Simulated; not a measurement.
# Simulated STM of Pd(110)-(2x1)-S added row

Aim: Tersoff-Hamann images and vacuum spectra of Pd(110)-(2x1)-S added row.

Program: an electronic-structure code. Level of theory: plane-wave DFT, LDA, built-in PAW, in the first sound run; inputs show where later runs differ. Results are calculated unless marked as measured.

**1. Starting point**

The cell holds 10 atoms: 9 Pd and 1 S. Cell: a = 3.890 Å, b = 5.501 Å, c = 23.401 Å, α = 90.0°, β = 90.0°, γ = 90.0°. Vacuum lies along c.

**2. Relaxing the slab**

The structure is relaxed first, because levels and dipoles at a surface follow the positions of the outer atoms.

Contents of input.yaml:

```yaml
crystal:
  lattice:
    - [3.89, 0.0, 0.0]
    - [0.0, 5.5012907576, 0.0]
    - [0.0, 0.0, 23.4012907576]
  atoms:
    - { symbol: Pd, position: [0.0, 0.0, 0.3632278274] }
    - { symbol: Pd, position: [0.0, 0.5, 0.3632278274] }
    - { symbol: Pd, position: [0.5, 0.25, 0.4219990594] }
    - { symbol: Pd, position: [0.5, 0.75, 0.4219990594] }
    - { symbol: Pd, position: [0.0, 0.0, 0.4807702915] }
    - { symbol: Pd, position: [0.0, 0.5, 0.4807702915] }
    - { symbol: Pd, position: [0.5, 0.25, 0.5395415235] }
    - { symbol: Pd, position: [0.5, 0.75, 0.5395415235] }
    - { symbol: Pd, position: [0.0, 0.0, 0.5983127556] }
    - { symbol: S, position: [0.5, 0.0, 0.6367721726] }
kpoints:
  mp_grid: { grid: [7, 5, 1] }
hamiltonian:
  xc: lda
scf:
  occupations: { method: fermi_dirac, width: 0.1 }
  convergence: { dr2_threshold: 1.0e-08 }
efield:
  axis: 3
  dipole_correction: true
  ramp_position: 0.97
  ramp_width: 0.06
relax:
  f_tol: 0.015
  max_steps: 90
  constraints: [{ sites: [0, 1, 2, 3] }]
output:
  write_potential: true
  write_density: true
  volumetric_format: npy
```

The run is started by

```sh
dft run input.yaml --threads 4 --pin off --max-ram 6144MiB --backend cpu --events-out ev --progress --plain --runs-dir out
```

Numbers of over 12 decimals in the logs are rounded to 6 here.

Output:

```text
Engine: dft, x86_64-unknown-linux-gnu
Pseudopotentials: kind: paw
Pseudopotential: Pd, paw, valence charge 18, recommended cutoff 420 eV (normal), Pd.paw
Pseudopotential: S, paw, valence charge 6, recommended cutoff 420 eV (normal), S.paw
Functional definition: SPW92
  exchange = slater_x
  correlation = pw_c
Crystal: 10 atoms, lattice volume = 500.788 Å³
Basis set: ecut = 420 eV, 9841 PW (Γ)
Bands: 101, of which v1, the nominal top of the filled ones, is band 84 counted from 1 (83 counted from 0)
Symmetry: 4 space group operations
Space group: Pmm2 (ITA 25), of the structure as read, at distance tolerance 7.9e-5 Å
k-points: 12 of 35
Non-local potential: Pd, projectors of the file, l = 0: 2, l = 1: 2, l = 2: 2, l = 3: 1
Non-local potential: S, projectors of the file, l = 0: 2, l = 1: 2, l = 2: 2
PAW form: soft (Blöchl's): semilocal exchange-correlation on the pseudo side does not see the compensation charge
PAW frozen core: Pd, regenerated for the run's functional, and the local potential with it (the file was generated under x = pbe(κ = 0.804, μ = 0.219515), c = pbe(β = 0.066725))
PAW frozen core: S, regenerated for the run's functional, and the local potential with it (the file was generated under x = pbe(κ = 0.804, μ = 0.219515), c = pbe(β = 0.066725))
PAW one-centre angular grid: Pd, 590 points (default); XC on 64 Gauss nodes
PAW one-centre angular grid: S, 110 points (default); XC on 64 Gauss nodes
Initial density: superposition of atomic densities (neutral atoms: chi_scale 0, normalization atom), corrected by the library's trained network
Initial wavefunctions: pseudopotential atomic-orbital guess
Functional: x = slater, c = lda
SCF iter   1: F=—  HF=-62466.604964 eV  |F-HF|=—  |Δ(HF+E_count)|=         —  Δρ=8.57e-3  dr2=6.51e-1  ethr=1.77e-3  p=-0.062 e·Å  D=-2.22e-2 V/Å  ΔV_dip=0.52 eV  dr2_dipole=7.51e-2  V_vac-E_F(+/−)=5.33/4.81 eV  ⟨swp⟩=7.6  Hψ=5505  notcnv=0  defer=43
efield: sawtooth ramp at fractional position 0.9700 (set: `efield.ramp_position`, or a place that a band, a saddle search or an elastic batch's reference lends), width 0.0600; the density the first Hamiltonian is built on has a dipole p = -0.062 e·Å; the dipole correction subtracts the counter field D = -2.22e-2 V/Å, which shifts the + side's vacuum level by +0.52 eV against the − side's; the planar-averaged density in the ramp window peaks in size at 6.8e-6 e/Å³
preconditioner: auto → LDOS  [metal: Δε(μ)=0.025 eV  Ē_g=6.771 eV  σ=0.100 eV  W_gap=0.06  n_scr=104 (ndim 8)  ℏωp=16.3 eV  f_vac=0.636  D(μ)=17.57/eV (n_scr^D=140)  β→1.0]
SCF iter   2: F=—  HF=-62466.598754 eV  |F-HF|=—  |Δ(HF+E_count)|=   6.21e-3  Δρ=8.26e-3  dr2=3.12e-1  ethr=3.87e-4  p=-0.038 e·Å  D=-1.37e-2 V/Å  ΔV_dip=0.32 eV  dr2_dipole=7.86e-5  V_vac-E_F(+/−)=5.44/5.12 eV  ⟨swp⟩=3.2  Hψ=2573  notcnv=0  defer=57
SCF iter   3: F=—  HF=-62466.524716 eV  |F-HF|=—  |Δ(HF+E_count)|=   7.40e-2  Δρ=2.08e-3  dr2=4.49e-2  ethr=1.85e-4  p=-0.045 e·Å  D=-1.62e-2 V/Å  ΔV_dip=0.38 eV  dr2_dipole=1.70e-3  V_vac-E_F(+/−)=5.45/5.07 eV  ⟨swp⟩=2.0  Hψ=1864  notcnv=0  defer=57
SCF iter   4: F=—  HF=-62466.522788 eV  |F-HF|=—  |Δ(HF+E_count)|=   1.93e-3  Δρ=9.74e-4  dr2=1.69e-2  ethr=2.67e-5  p=-0.045 e·Å  D=-1.64e-2 V/Å  ΔV_dip=0.38 eV  dr2_dipole=6.29e-4  V_vac-E_F(+/−)=5.46/5.08 eV  ⟨swp⟩=2.0  Hψ=1551  notcnv=0  defer=57
SCF iter   5: F=—  HF=-62466.521562 eV  |F-HF|=—  |Δ(HF+E_count)|=   1.23e-3  Δρ=5.77e-4  dr2=2.34e-3  ethr=1.01e-5  p=-0.043 e·Å  D=-1.55e-2 V/Å  ΔV_dip=0.36 eV  dr2_dipole=1.03e-6  V_vac-E_F(+/−)=5.48/5.12 eV  ⟨swp⟩=2.1  Hψ=1629  notcnv=0  defer=57
SCF iter   6: F=—  HF=-62466.521517 eV  |F-HF|=—  |Δ(HF+E_count)|=   4.48e-5  Δρ=1.87e-4  dr2=3.96e-4  ethr=1.40e-6  p=-0.043 e·Å  D=-1.55e-2 V/Å  ΔV_dip=0.36 eV  dr2_dipole=2.33e-6  V_vac-E_F(+/−)=5.48/5.11 eV  ⟨swp⟩=2.0  Hψ=1658  notcnv=0  defer=57
SCF iter   7: F=—  HF=-62466.521536 eV  |F-HF|=—  |Δ(HF+E_count)|=   1.90e-5  Δρ=8.77e-5  dr2=7.60e-5  ethr=2.36e-7  p=-0.043 e·Å  D=-1.55e-2 V/Å  ΔV_dip=0.36 eV  dr2_dipole=1.73e-6  V_vac-E_F(+/−)=5.48/5.11 eV  ⟨swp⟩=1.4  Hψ=1351  notcnv=0  defer=57
SCF iter   8: F=—  HF=-62466.521532 eV  |F-HF|=—  |Δ(HF+E_count)|=   3.88e-6  Δρ=3.08e-5  dr2=1.39e-5  ethr=4.52e-8  p=-0.043 e·Å  D=-1.55e-2 V/Å  ΔV_dip=0.36 eV  dr2_dipole=8.84e-7  V_vac-E_F(+/−)=5.47/5.11 eV  ⟨swp⟩=2.0  Hψ=1392  notcnv=0  defer=57
SCF iter   9: F=—  HF=-62466.521065 eV  |F-HF|=—  |Δ(HF+E_count)|=   4.68e-4  Δρ=1.21e-5  dr2=1.05e-6  ethr=8.29e-9  p=-0.043 e·Å  D=-1.55e-2 V/Å  ΔV_dip=0.36 eV  dr2_dipole=5.32e-9  V_vac-E_F(+/−)=5.47/5.11 eV  ⟨swp⟩=1.8  Hψ=1528  notcnv=0  defer=55
SCF iter  10: F=—  HF=-62466.521065 eV  |F-HF|=—  |Δ(HF+E_count)|=   8.75e-7  Δρ=6.21e-6  dr2=4.24e-7  ethr=6.25e-10  p=-0.043 e·Å  D=-1.55e-2 V/Å  ΔV_dip=0.36 eV  dr2_dipole=3.48e-9  V_vac-E_F(+/−)=5.47/5.11 eV  ⟨swp⟩=2.0  Hψ=1718  notcnv=0  defer=55
SCF iter  11: F=—  HF=-62466.521066 eV  |F-HF|=—  |Δ(HF+E_count)|=   3.22e-7  Δρ=3.92e-6  dr2=1.34e-7  ethr=2.52e-10  p=-0.043 e·Å  D=-1.55e-2 V/Å  ΔV_dip=0.36 eV  dr2_dipole=4.55e-12  V_vac-E_F(+/−)=5.47/5.11 eV  ⟨swp⟩=1.9  Hψ=1495  notcnv=0  defer=55
SCF iter  12: F=—  HF=-62466.521066 eV  |F-HF|=—  |Δ(HF+E_count)|=   3.91e-8  Δρ=1.37e-6  dr2=2.47e-8  ethr=8.00e-11  p=-0.043 e·Å  D=-1.55e-2 V/Å  ΔV_dip=0.36 eV  dr2_dipole=5.41e-10  V_vac-E_F(+/−)=5.47/5.11 eV  ⟨swp⟩=1.8  Hψ=1433  notcnv=0  defer=55
SCF iter  13: F=-62466.521066 eV  HF=-62466.521066 eV  |F-HF|=8.20e-9  |Δ(HF+E_count)|=   1.89e-8  Δρ=6.32e-7  dr2=3.11e-9  ethr=5.95e-12  p=-0.043 e·Å  D=-1.55e-2 V/Å  ΔV_dip=0.36 eV  dr2_dipole=1.63e-11  V_vac-E_F(+/−)=5.47/5.11 eV  ⟨swp⟩=8.8  Hψ=7540  notcnv=0
SCF 1 converged in 13 iterations: F = -62466.521066 eV  dr2 = 3.11e-9
  greatest PAW one-centre occupation: 0.998 electrons in one spin orbital (limit 2), on the Pd atom at site 0 (counted from 0), in its partial waves of l = 0
relax step   1: F+E_penalty+E_count = -62466.52106579 eV  Δ(F+E_penalty+E_count) = +0.000e0 eV  max|allowed force component| = 1.106e0 eV/Å  Δτ_max = 0.0000 Å  (13 SCF iters, accepted)
Initial density: handed on by an earlier stage of this run
Initial wavefunctions: those handed on with the density
iter 1 solved again at ethr=3.48e-4 eV; its pass at ethr=3.10e-3 eV (dr2=5.85e-1 eV) is discarded
SCF iter   1: F=—  HF=-62466.890679 eV  |F-HF|=—  |Δ(HF+E_count)|=         —  Δρ=1.01e-2  dr2=5.81e-1  ethr=3.48e-4  p=-0.043 e·Å  D=-1.55e-2 V/Å  ΔV_dip=0.36 eV  dr2_dipole=6.61e-2  V_vac-E_F(+/−)=5.44/5.08 eV  ⟨swp⟩=1.0  Hψ=5345  notcnv=0  defer=58
[...]
SCF iter  11: F=—  HF=-62466.869310 eV  |F-HF|=—  |Δ(HF+E_count)|=   1.79e-7  Δρ=1.63e-6  dr2=2.50e-8  ethr=7.83e-11  p=-0.022 e·Å  D=-7.87e-3 V/Å  ΔV_dip=0.18 eV  dr2_dipole=1.03e-9  V_vac-E_F(+/−)=5.27/5.09 eV  ⟨swp⟩=2.0  Hψ=1736  notcnv=0  defer=73
SCF iter  12: F=-62466.869310 eV  HF=-62466.869310 eV  |F-HF|=2.17e-8  |Δ(HF+E_count)|=   5.36e-8  Δρ=7.81e-7  dr2=5.11e-9  ethr=5.95e-12  p=-0.022 e·Å  D=-7.87e-3 V/Å  ΔV_dip=0.18 eV  dr2_dipole=4.28e-12  V_vac-E_F(+/−)=5.27/5.09 eV  ⟨swp⟩=9.1  Hψ=7997  notcnv=0
SCF 3 converged in 12 iterations: F = -62466.869310 eV  dr2 = 5.11e-9
  greatest PAW one-centre occupation: 0.998 electrons in one spin orbital (limit 2), on the Pd atom at site 8 (counted from 0), in its partial waves of l = 0
relax step   3: F+E_penalty+E_count = -62466.86931010 eV  Δ(F+E_penalty+E_count) = -9.311e-2 eV  max|allowed force component| = 8.319e-2 eV/Å  Δτ_max = 0.1947 Å  (12 SCF iters, accepted)
[...]
relax step   4: F+E_penalty+E_count = -62466.87008107 eV  Δ(F+E_penalty+E_count) = -7.710e-4 eV  max|allowed force component| = 2.301e-2 eV/Å  Δτ_max = 0.0143 Å  (9 SCF iters, accepted)
SCF iter   1: F=—  HF=-62466.870606 eV  |F-HF|=—  |Δ(HF+E_count)|=         —  Δρ=1.09e-4  dr2=7.01e-5  ethr=3.58e-7  p=-0.023 e·Å  D=-8.25e-3 V/Å  ΔV_dip=0.19 eV  dr2_dipole=1.03e-5  V_vac-E_F(+/−)=5.28/5.09 eV  ⟨swp⟩=2.8  Hψ=2231  notcnv=0  defer=76
efield: sawtooth ramp at fractional position 0.9700 (set: `efield.ramp_position`, or a place that a band, a saddle search or an elastic batch's reference lends), width 0.0600; the density the first Hamiltonian is built on has a dipole p = -0.023 e·Å; the dipole correction subtracts the counter field D = -8.25e-3 V/Å, which shifts the + side's vacuum level by +0.19 eV against the − side's; the planar-averaged density in the ramp window peaks in size at 2.4e-6 e/Å³
preconditioner: auto → LDOS  [metal: Δε(μ)=0.013 eV  Ē_g=7.102 eV  σ=0.100 eV  W_gap=0.03  n_scr=104 (ndim 8)  ℏωp=16.3 eV  f_vac=0.646  D(μ)=15.89/eV (n_scr^D=126)  β→1.0]
SCF iter   2: F=—  HF=-62466.870602 eV  |F-HF|=—  |Δ(HF+E_count)|=   3.16e-6  Δρ=7.24e-5  dr2=6.42e-5  ethr=4.17e-8  p=-0.023 e·Å  D=-8.22e-3 V/Å  ΔV_dip=0.19 eV  dr2_dipole=3.36e-6  V_vac-E_F(+/−)=5.28/5.09 eV  ⟨swp⟩=2.8  Hψ=2507  notcnv=0  defer=76
SCF iter   3: F=—  HF=-62466.870572 eV  |F-HF|=—  |Δ(HF+E_count)|=   3.05e-5  Δρ=2.16e-5  dr2=6.34e-6  ethr=3.82e-8  p=-0.023 e·Å  D=-8.19e-3 V/Å  ΔV_dip=0.19 eV  dr2_dipole=5.81e-7  V_vac-E_F(+/−)=5.28/5.09 eV  ⟨swp⟩=2.2  Hψ=1736  notcnv=0  defer=76
SCF iter   4: F=—  HF=-62466.870128 eV  |F-HF|=—  |Δ(HF+E_count)|=   4.44e-4  Δρ=8.28e-6  dr2=5.48e-7  ethr=3.78e-9  p=-0.023 e·Å  D=-8.19e-3 V/Å  ΔV_dip=0.19 eV  dr2_dipole=4.08e-8  V_vac-E_F(+/−)=5.28/5.09 eV  ⟨swp⟩=3.0  Hψ=2101  notcnv=0  defer=76
SCF iter   5: F=—  HF=-62466.870128 eV  |F-HF|=—  |Δ(HF+E_count)|=   1.85e-7  Δρ=3.58e-6  dr2=1.29e-7  ethr=3.26e-10  p=-0.023 e·Å  D=-8.19e-3 V/Å  ΔV_dip=0.19 eV  dr2_dipole=7.94e-9  V_vac-E_F(+/−)=5.28/5.09 eV  ⟨swp⟩=2.2  Hψ=1740  notcnv=0  defer=76
SCF iter   6: F=—  HF=-62466.870128 eV  |F-HF|=—  |Δ(HF+E_count)|=   1.63e-7  Δρ=1.87e-6  dr2=3.01e-8  ethr=7.66e-11  p=-0.023 e·Å  D=-8.19e-3 V/Å  ΔV_dip=0.19 eV  dr2_dipole=1.00e-10  V_vac-E_F(+/−)=5.28/5.09 eV  ⟨swp⟩=1.1  Hψ=1144  notcnv=0  defer=76
SCF iter   7: F=-62466.870128 eV  HF=-62466.870128 eV  |F-HF|=2.13e-9  |Δ(HF+E_count)|=   3.16e-8  Δρ=7.02e-7  dr2=4.83e-9  ethr=5.95e-12  p=-0.023 e·Å  D=-8.19e-3 V/Å  ΔV_dip=0.19 eV  dr2_dipole=1.65e-10  V_vac-E_F(+/−)=5.28/5.09 eV  ⟨swp⟩=9.0  Hψ=7688  notcnv=0
SCF 5 converged in 7 iterations: F = -62466.870128 eV  dr2 = 4.83e-9
relax step   5: F+E_penalty+E_count = -62466.87012798 eV  Δ(F+E_penalty+E_count) = -4.692e-5 eV  max|allowed force component| = 1.401e-3 eV/Å  Δτ_max = 0.0015 Å  (7 SCF iters, accepted)
NSCF: frozen V_eff on 12 k-points
the band table was solved once a step of the walk had ended and its energy, with any forces and stress, was formed, with the checks that follow a solve (6404 applications of the Hamiltonian). They found nothing against the state; the energy, forces and stress were not computed again (output.eigenvalues in the input reference)
WARN: The output density's exchange-correlation potential varies sharply where the density is thin. Do not read a vacuum level from v_tot or v_xc, or from such a field of the output density. On a cell that repeats whose density bears no net charge and no dipole along the vacuum's axis use v_es (v_loc + v_h of the components); under efield.dipole_correction with no amplitude use v_es + v_field, which holds any externa [...]
SCF converged after 7 iterations
Free energy (F): -62466.870128 eV
Harris-Foulkes:  -62466.870128 eV  (|F-HF|=2.13e-9)
Internal energy: -62466.364015 eV  (E = F + TS)
E sigma→0 (E₀):  -62466.617072 eV
Entropy (-TS):   -0.506113 eV (-50.611 meV/atom)
Fermi energy:    1.812031 eV
Dipole field:    D = -0.008201 V/Å  (p = -0.022696 e·Å, saw-weighted, corrected)
Work function:   Φ+ = 5.2810 eV   Φ− = 5.0891 eV
Levels:          The Fermi level and band energies are counted from a zero that moves with the ramp; work functions are not
--- Per-component energies (eV) ---
  E_band       = -4171.058181
  E_kinetic    = 4732.405523
  E_local      = -262116.107765  (includes V_loc(G=0)·N_el)
  E_nonlocal   = 2039.686808
  E_hartree    = 128077.198636
  E_xc         = -1600.493682
  E_vxc        = -1983.393439  (∫ρ·V_xc dr)
  E_paw        = -33176.974445  (= ΣΔE_a)
  E_vpaw       = -2997.100140  (= ΣTr[D̂ρ^β])
  E_aug_tail   = 0.001831  (compensation charges beyond the density's cutoff)
  E_efield     = 0.000093  (sawtooth field / dipole correction)
  E_vefield    = -0.947683  (∫n·V_field dr)
  E_ewald      = 99571.639185
  E_core_change = 6.279802  (= ΣΔE_core)
  E_smearing   = -0.506113  (= −TS)
  E_closure    = -0.000000  (closes the sum)
  Σ components = -62466.870128   (vs F -62466.870128, Δ=0.00e0)
--- Forces (eV/Å), atoms counted from 1 ---
  atom   1  Pd    -0.00000000     0.00000000     0.33352364
  atom   2  Pd    -0.00000000     0.00000000     0.90942822
  atom   3  Pd    -0.00000000     0.27639225    -0.62053536
  atom   4  Pd     0.00000000    -0.27639225    -0.62053536
  atom   5  Pd     0.00000000    -0.00000000    -0.00140070
  atom   6  Pd     0.00000000    -0.00000000    -0.00016950
  atom   7  Pd     0.00000000     0.00059188    -0.00030285
  atom   8  Pd    -0.00000000    -0.00059188    -0.00030285
  atom   9  Pd     0.00000000    -0.00000000     0.00074071
  atom  10  S      0.00000000    -0.00000000    -0.00040260
  max |Σ_I F_I| component: 4.33e-5 eV/Å
--- Band table (eV; the first three rows and the last of 12) ---
  k-point 0: bands = [... 80 lower, 1.6869, 1.7010, 1.8799, 1.9203, 2.0120, 2.4186, 2.9279, 3.7492, ... 13 higher]
  k-point 1: bands = [... 80 lower, 1.5909, 1.6324, 1.7322, 1.8019, 1.9164, 2.2907, 2.6033, 3.1463, ... 13 higher]
  k-point 2: bands = [... 80 lower, 1.3311, 1.4260, 1.4510, 1.7289, 1.8426, 1.9737, 2.1483, 3.1071, ... 13 higher]
  k-point 11: bands = [... 80 lower, 1.1884, 1.2850, 1.4010, 1.5898, 1.7637, 2.1345, 2.5786, 3.1831, ... 13 higher]
--- Relaxed structure (5 steps of the walk, 5 accepted, 0 SCFs on fresh bases) ---
  F+E_penalty+E_count = -62466.87012798 eV   max|allowed force component| = 1.401e-3 eV/Å
  atoms:
    - { symbol: Pd, position: [0.0, 0.0, 0.3632278274] }
    - { symbol: Pd, position: [0.0, 0.500000, 0.3632278274] }
    - { symbol: Pd, position: [0.5, 0.250000, 0.4219990594] }
    - { symbol: Pd, position: [0.5, 0.750000, 0.4219990594] }
    - { symbol: Pd, position: [0, 0, 0.473599] }
    - { symbol: Pd, position: [0, 0.500000, 0.481298] }
    - { symbol: Pd, position: [0.5, 0.259235, 0.538063] }
    - { symbol: Pd, position: [0.5, 0.740765, 0.538063] }
    - { symbol: Pd, position: [0, 0, 0.583509] }
    - { symbol: S, position: [0.5, 0, 0.621841] }
```

Elapsed: 1.9 min, on 4 threads of AMD EPYC 7R43, shared host; peak memory 1.4 GiB; 6.7 min of CPU time.

The steps of the relaxation:

| step | energy less that of the first step (eV) | largest force component (eV/Å) |
| --- | --- | --- |
| 1 | 0.0000 | 1.1057 |
| 2 | -0.2551 | 0.5515 |
| 3 | -0.3482 | 0.0832 |
| 4 | -0.3490 | 0.0230 |
| 5 | -0.3491 | 0.0014 |

Forces are held to the 4 operations that the run works with; a distortion that breaks them can't arise in this run.

The atoms that moved most (Å):

| atom | dx | dy | dz | length |
| --- | --- | --- | --- | --- |
| S10 | 0.000 | 0.000 | -0.349 | 0.349 |
| Pd9 | 0.000 | 0.000 | -0.346 | 0.346 |
| Pd5 | 0.000 | 0.000 | -0.168 | 0.168 |
| Pd7 | 0.000 | 0.051 | -0.035 | 0.061 |
| Pd8 | 0.000 | -0.051 | -0.035 | 0.061 |
| Pd6 | 0.000 | 0.000 | 0.012 | 0.012 |

This step gave:

| Property | Result |
| --- | --- |
| energy at zero smearing | -62466.6171 eV |
| work function, upper face | 5.281 eV |
| work function, lower face | 5.089 eV |
| dipole along the normal | -0.02270 e·Å |
| step between the vacuum levels | 0.1919 eV |

The relaxation took 5 steps and lowered the energy by 0.35 eV; the largest force on the free atoms ends at 0.0014 eV/Å.

The work function of the upper face is 5.28 eV.

(Part 1 of 3 ends here.)

[Logs are printed without paths, hosts, clocks, repeated set-up lines and the standing remarks that a program may print on its own settings, such as how far it seeks lower states.]

[Hosts, paths, dates, database ids (printed as entryN), source tags and the programs' standing remarks are cut or masked in the printed files.]
